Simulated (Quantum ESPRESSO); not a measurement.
# Band extrema and thermoelectric coefficients of GaN, part 2 of 5

Aim: where do the bands of GaN have their extrema, how heavy are electrons and holes, and what Seebeck coefficient follows?

Quantum ESPRESSO 7.5; DFT PBEsol, scalar-relativistic, plane waves, GBRV ultrasoft pseudopotentials.

So far, gap on the ground-state mesh (eV): step 2 (a first look on a coarse mesh) 1.71.

## Step 3: Relaxation

Band edges move by tens of meV for each per cent of volume, so cell and ions are relaxed before anything is read from the bands.

Input file relax.in:

```
&CONTROL
  calculation   = 'vc-relax'
  prefix        = 'x'
  outdir        = './tmp'
  pseudo_dir    = './pseudo'
  tprnfor       = .true.
  tstress       = .true.
  forc_conv_thr = 2.0d-05
  etot_conv_thr = 1.0d-07
  nstep         = 40
/
&SYSTEM
  ibrav       = 0
  nat         = 2
  ntyp        = 2
  ecutwfc     = 45.0
  ecutrho     = 270.0
  occupations = 'fixed'
  nbnd        = 14
/
&ELECTRONS
  conv_thr         = 1.0d-11
  mixing_beta      = 0.7
  electron_maxstep = 100
/
&IONS
/
&CELL
  press_conv_thr = 0.1
/
ATOMIC_SPECIES
 Ga     69.7230  Ga.upf
 N      14.0070  N.upf
CELL_PARAMETERS angstrom
     0.000000000    2.250000000    2.250000000
     2.250000000    0.000000000    2.250000000
     2.250000000    2.250000000    0.000000000
ATOMIC_POSITIONS crystal
 Ga     0.000000000   0.000000000   0.000000000
 N      0.250000000   0.250000000   0.250000000
K_POINTS automatic
 10 10 10 0 0 0
```

Run with:

```console
$ OMP_NUM_THREADS=1 mpirun -n 4 pw.x -nk 4 -in relax.in > relax.out
```

What it wrote:

```text
[banner, memory and clock lines left out]
Program PWSCF v.7.5

     Message from routine setup:
     using ibrav=0 with symmetry is DISCOURAGED, use correct ibrav instead

     G-vector sticks info

     bravais-lattice index     =            0
     lattice parameter (alat)  =       6.0131  a.u.
     unit-cell volume          =     153.7355 (a.u.)^3
     number of atoms/cell      =            2
     number of atomic types    =            2
     number of electrons       =        24.00
     number of Kohn-Sham states=           14
     kinetic-energy cutoff     =      45.0000  Ry
     charge density cutoff     =     270.0000  Ry
     scf convergence threshold =      1.0E-11
     mixing beta               =       0.7000
     number of iterations used =            8  plain     mixing
     energy convergence thresh.=      1.0E-07
     force convergence thresh. =      2.0E-05
     press convergence thresh. =      1.0E-01
     Exchange-correlation= SLA  PW   PSX  PSC
                           (   1   4  10   8   0   0   0)
     nstep                     =           40

     celldm(1)=   6.013072  celldm(2)=   0.000000  celldm(3)=   0.000000
     celldm(4)=   0.000000  celldm(5)=   0.000000  celldm(6)=   0.000000

     crystal axes: (cart. coord. in units of alat)
               a(1) = (   0.000000   0.707107   0.707107 )
               a(2) = (   0.707107   0.000000   0.707107 )
               a(3) = (   0.707107   0.707107   0.000000 )

     reciprocal axes: (cart. coord. in units 2 pi/alat)
               b(1) = ( -0.707107  0.707107  0.707107 )
               b(2) = (  0.707107 -0.707107  0.707107 )
               b(3) = (  0.707107  0.707107 -0.707107 )

     PseudoPot. # 1 for Ga read from file:
     ./pseudo/Ga.upf
     Pseudo is Ultrasoft + core correction, Zval = 19.0
     Using radial grid of  871 points,  6 beta functions with:
                l(1) =   0
                l(2) =   0
                l(3) =   1
                l(4) =   1
                l(5) =   2
                l(6) =   2
     Q(r) pseudized with  8 coefficients,  rinner =    1.250   1.250   1.250
                                                       1.250   1.250

     PseudoPot. # 2 for N  read from file:
     ./pseudo/N.upf
     Pseudo is Ultrasoft + core correction, Zval =  5.0
     Using radial grid of  729 points,  4 beta functions with:
                l(1) =   0
                l(2) =   0
                l(3) =   1
                l(4) =   1
     Q(r) pseudized with  8 coefficients,  rinner =    0.900   0.900   0.900

     atomic species   valence    mass     pseudopotential
     Ga               19.00    69.72300     Ga( 1.00)
     N                 5.00    14.00700     N ( 1.00)

     24 Sym. Ops. (no inversion) found

   Cartesian axes

     site n.     atom                  positions (alat units)
         1        Ga     tau(   1) = (   0.0000000   0.0000000   0.0000000  )
         2        N      tau(   2) = (   0.3535534   0.3535534   0.3535534  )

     number of k points=    47
                       cart. coord. in units 2pi/alat
        k(    1) = (   0.0000000   0.0000000   0.0000000), wk =   0.0020000
        k(    2) = (   0.0707107   0.0707107  -0.0707107), wk =   0.0160000
        k(    3) = (   0.1414214   0.1414214  -0.1414214), wk =   0.0160000
        k(    4) = (   0.2121320   0.2121320  -0.2121320), wk =   0.0160000
        k(    5) = (   0.2828427   0.2828427  -0.2828427), wk =   0.0160000
        k(    6) = (  -0.3535534  -0.3535534   0.3535534), wk =   0.0080000
        k(    7) = (   0.1414214  -0.0000000   0.0000000), wk =   0.0120000
        k(    8) = (   0.2121320   0.0707107  -0.0707107), wk =   0.0480000
        k(    9) = (   0.2828427   0.1414214  -0.1414214), wk =   0.0480000
        k(   10) = (   0.3535534   0.2121320  -0.2121320), wk =   0.0480000
        k(   11) = (  -0.2828427  -0.4242641   0.4242641), wk =   0.0480000
        k(   12) = (  -0.2121320  -0.3535534   0.3535534), wk =   0.0480000
        k(   13) = (  -0.1414214  -0.2828427   0.2828427), wk =   0.0480000
        k(   14) = (  -0.0707107  -0.2121320   0.2121320), wk =   0.0480000
        k(   15) = (   0.0000000  -0.1414214   0.1414214), wk =   0.0240000
        k(   16) = (   0.2828427  -0.0000000   0.0000000), wk =   0.0120000
[...]
Dense  grid:    11575 G-vectors     FFT dimensions: (  32,  32,  32)

     Smooth grid:     6231 G-vectors     FFT dimensions: (  25,  25,  25)

     Check: negative core charge=   -0.000001

     Initial potential from superposition of free atoms

     starting charge      23.0000, renormalised to      24.0000
     Starting wfcs are   16 randomized atomic wfcs

     per-process dynamical memory:    18.8 Mb

     Self-consistent Calculation

     iteration #  1     ecut=    45.00 Ry     beta= 0.70
     Davidson diagonalization with overlap
     ethr =  1.00E-02,  avg # of iterations =  2.2

     total energy              =    -432.05170333 Ry
     estimated scf accuracy    <       5.15564136 Ry

     iteration #  2     ecut=    45.00 Ry     beta= 0.70
     Davidson diagonalization with overlap
     ethr =  1.00E-02,  avg # of iterations =  2.9

     total energy              =    -434.45029189 Ry
     estimated scf accuracy    <       5.01352001 Ry

     iteration #  3     ecut=    45.00 Ry     beta= 0.70
     Davidson diagonalization with overlap
     ethr =  1.00E-02,  avg # of iterations =  2.0

     total energy              =    -435.17109052 Ry
     estimated scf accuracy    <       0.23353115 Ry

     iteration #  4     ecut=    45.00 Ry     beta= 0.70
     Davidson diagonalization with overlap
     ethr =  9.73E-04,  avg # of iterations =  2.0

     total energy              =    -435.15571045 Ry
     estimated scf accuracy    <       0.05431385 Ry

     iteration #  5     ecut=    45.00 Ry     beta= 0.70
     Davidson diagonalization with overlap
     ethr =  2.26E-04,  avg # of iterations =  2.0

     total energy              =    -435.16878067 Ry
     estimated scf accuracy    <       0.00039510 Ry

     iteration #  6     ecut=    45.00 Ry     beta= 0.70
     Davidson diagonalization with overlap
     ethr =  1.65E-06,  avg # of iterations =  4.6

     total energy              =    -435.16894728 Ry
     estimated scf accuracy    <       0.00013859 Ry

     iteration #  7     ecut=    45.00 Ry     beta= 0.70
     Davidson diagonalization with overlap
     ethr =  5.77E-07,  avg # of iterations =  2.0

     total energy              =    -435.16896994 Ry
     estimated scf accuracy    <       0.00000568 Ry

     iteration #  8     ecut=    45.00 Ry     beta= 0.70
[...]
l(2) =   0
                l(3) =   1
                l(4) =   1
     Q(r) pseudized with  8 coefficients,  rinner =    0.900   0.900   0.900

     atomic species   valence    mass     pseudopotential
     Ga               19.00    69.72300     Ga( 1.00)
     N                 5.00    14.00700     N ( 1.00)

     24 Sym. Ops. (no inversion) found

   Cartesian axes

     site n.     atom                  positions (alat units)
         1        Ga     tau(   1) = (   0.0000000  -0.0000000   0.0000000  )
         2        N      tau(   2) = (   0.3532235   0.3532235   0.3532235  )

     number of k points=    47
                       cart. coord. in units 2pi/alat
[...]
k(   40) = (   0.0000000  -0.2831069   0.4246603), wk =   0.0480000
        k(   41) = (  -0.1415534  -0.5662138   0.7077672), wk =   0.0480000
        k(   42) = (  -0.0707767  -0.4954371   0.6369905), wk =   0.0960000
        k(   43) = (  -0.0000000  -0.4246603   0.5662138), wk =   0.0480000
        k(   44) = (  -0.7077672   0.1415534  -0.0000000), wk =   0.0240000
        k(   45) = (  -0.1415534  -0.4246603   0.7077672), wk =   0.0480000
        k(   46) = (  -0.0707767  -0.3538836   0.6369905), wk =   0.0480000
        k(   47) = (  -0.7077672   0.2831069  -0.0000000), wk =   0.0240000

     Dense  grid:    11575 G-vectors     FFT dimensions: (  32,  32,  32)

     Smooth grid:     6231 G-vectors     FFT dimensions: (  25,  25,  25)

     Check: negative core charge=   -0.000001

     Initial potential from superposition of free atoms

     starting charge      23.0000, renormalised to      24.0000
     Starting wfcs are   16 randomized atomic wfcs

     per-process dynamical memory:    29.6 Mb

     Self-consistent Calculation

[...]
total energy              =    -435.16873284 Ry
[...]
iteration #  6     ecut=    45.00 Ry     beta= 0.70
     Davidson diagonalization with overlap
     ethr =  1.67E-06,  avg # of iterations =  4.0

     total energy              =    -435.16891269 Ry
     estimated scf accuracy    <       0.00022548 Ry

     iteration #  7     ecut=    45.00 Ry     beta= 0.70
     Davidson diagonalization with overlap
     ethr =  9.39E-07,  avg # of iterations =  2.0

     total energy              =    -435.16895311 Ry
     estimated scf accuracy    <       0.00000756 Ry

     iteration #  8     ecut=    45.00 Ry     beta= 0.70
     Davidson diagonalization with overlap
     ethr =  3.15E-08,  avg # of iterations =  3.1

     total energy              =    -435.16895535 Ry
     estimated scf accuracy    <       0.00000054 Ry

     iteration #  9     ecut=    45.00 Ry     beta= 0.70
     Davidson diagonalization with overlap
     ethr =  2.27E-09,  avg # of iterations =  3.0

     total energy              =    -435.16895554 Ry
     estimated scf accuracy    <          4.4E-09 Ry

     iteration # 10     ecut=    45.00 Ry     beta= 0.70
     Davidson diagonalization with overlap
     ethr =  1.82E-11,  avg # of iterations =  3.1

     total energy              =    -435.16895555 Ry
     estimated scf accuracy    <          2.0E-10 Ry

     iteration # 11     ecut=    45.00 Ry     beta= 0.70
     Davidson diagonalization with overlap
     ethr =  8.17E-13,  avg # of iterations =  2.7

     total energy              =    -435.16895555 Ry
     estimated scf accuracy    <          2.7E-11 Ry

     iteration # 12     ecut=    45.00 Ry     beta= 0.70
     Davidson diagonalization with overlap
     ethr =  1.14E-13,  avg # of iterations =  2.2

     total energy              =    -435.16895555 Ry
     estimated scf accuracy    <          3.2E-12 Ry

     iteration # 13     ecut=    45.00 Ry     beta= 0.70
     Davidson diagonalization with overlap
     ethr =  1.00E-13,  avg # of iterations =  1.0

     End of self-consistent calculation

          k = 0.0000 0.0000 0.0000 (   749 PWs)   bands (ev):

[...]
k = 0.0000-0.1416 0.1416 (   783 PWs)   bands (ev):

[...]
k = 0.2831 0.0000-0.0000 (   785 PWs)   bands (ev):

[...]
k = 0.3539 0.0708-0.0708 (   792 PWs)   bands (ev):

[...]
k = 0.4247 0.1416-0.1416 (   797 PWs)   bands (ev):

[...]
k = 0.0000-0.2831 0.2831 (   789 PWs)   bands (ev):

[...]
k = 0.4247-0.0000 0.0000 (   801 PWs)   bands (ev):

[...]
k = 0.4954 0.0708-0.0708 (   781 PWs)   bands (ev):

[...]
k = 0.0000-0.4247 0.4247 (   780 PWs)   bands (ev):

[...]
k = 0.5662 0.0000-0.0000 (   789 PWs)   bands (ev):

[...]
k = 0.0000-0.5662 0.5662 (   774 PWs)   bands (ev):

[...]
k = 0.2831 0.1416-0.0000 (   788 PWs)   bands (ev):

[...]
k = 0.3539 0.2123-0.0708 (   784 PWs)   bands (ev):

[...]
k = 0.4247 0.1416-0.0000 (   786 PWs)   bands (ev):

[...]
k =-0.2123-0.4954 0.6370 (   783 PWs)   bands (ev):

[...]
k =-0.1416-0.4247 0.5662 (   776 PWs)   bands (ev):

[...]
k =-0.0708-0.3539 0.4954 (   776 PWs)   bands (ev):

[...]
k = 0.0000-0.2831 0.4247 (   779 PWs)   bands (ev):

   -81.6785 -81.6779 -81.6778  -4.1683  -2.4860  -2.4406  -2.3160  -2.2465
[...]
k =-0.1416-0.5662 0.7078 (   775 PWs)   bands (ev):

   -81.6784 -81.6781 -81.6779  -4.0688  -2.4773  -2.3709  -2.3131  -2.2037
[...]
k =-0.0708-0.4954 0.6370 (   772 PWs)   bands (ev):

   -81.6782 -81.6781 -81.6779  -4.0361  -2.4731  -2.3792  -2.2955  -2.2195
[...]
k =-0.0000-0.4247 0.5662 (   773 PWs)   bands (ev):

   -81.6782 -81.6780 -81.6780  -4.0421  -2.4752  -2.3853  -2.2944  -2.2452
    -0.3995   4.9211   6.4621   8.3980  16.5748  18.7844

          k =-0.7078 0.1416-0.0000 (   766 PWs)   bands (ev):

   -81.6782 -81.6779 -81.6778  -4.0243  -2.4950  -2.3355  -2.2827  -2.2019
    -0.4692   4.7240   7.6821   7.7197  14.8903  17.9898

          k =-0.1416-0.4247 0.7078 (   770 PWs)   bands (ev):

   -81.6783 -81.6779 -81.6778  -4.0571  -2.4569  -2.4218  -2.2923  -2.2380
    -0.5893   5.0303   7.0089   8.1395  16.8406  18.7651

          k =-0.0708-0.3539 0.6370 (   774 PWs)   bands (ev):

   -81.6783 -81.6781 -81.6780  -4.0362  -2.4611  -2.4111  -2.2748  -2.2509
    -0.3646   4.9320   6.7561   7.8339  17.0462  18.9006

          k =-0.7078 0.2831-0.0000 (   772 PWs)   bands (ev):

   -81.6783 -81.6781 -81.6779  -4.0230  -2.4560  -2.4085  -2.2711  -2.2391
    -0.3012   4.9800   7.1483   7.1656  16.5532  19.0346

     highest occupied, lowest unoccupied level (ev):    10.8184   12.5506

!    total energy              =    -435.16895555 Ry
     estimated scf accuracy    <          2.9E-14 Ry

     The total energy is the sum of the following terms:
     one-electron contribution =    -336.20200469 Ry
     hartree contribution      =     180.75130466 Ry
     xc contribution           =     -53.47502403 Ry
     ewald contribution        =    -226.24323149 Ry

     convergence has been achieved in  13 iterations

     Forces acting on atoms (cartesian axes, Ry/au):

     atom    1 type  1   force =    -0.00000000    0.00000000   -0.00000000
     atom    2 type  2   force =     0.00000000    0.00000000    0.00000000

     Total force =     0.000000     Total SCF correction =     0.000000

     Computing stress (Cartesian axis) and pressure

          total   stress  (Ry/bohr**3)                   (kbar)     P=       -0.05
  -0.00000036   0.00000000   0.00000000           -0.05        0.00        0.00
   0.00000000  -0.00000036   0.00000000            0.00       -0.05        0.00
   0.00000000   0.00000000  -0.00000036            0.00        0.00       -0.05

     XML data file, charge density, pseudopotentials, collected wavefunctions
```

Elapsed: 9.3 s, on 4 MPI ranks of Arm Neoverse V1, shared host; peak memory 0.08 GiB.

Little changed from the start: no atom moved by 0.005 Å and no cell edge by 0.1 %.

Numbers from this step:

```yaml
free_energy: -5920.7753 eV
energy_per_atom: -2960.3876 eV
volume_per_atom: 11.36 Å³
pressure: -0.005 GPa
gap_on_the_ground_state_mesh: 1.732 eV
```

[end of part 2 of 5]

[Launcher and loader lines and one remark on files are left out of these logs.]

[Logs are printed without paths, hosts, clocks, repeated set-up lines and the standing remarks that a program may print on its own settings, such as how far it seeks lower states.]

[Hosts, paths, dates, database ids (printed as entryN), source tags and the programs' standing remarks are cut or masked in the printed files.]
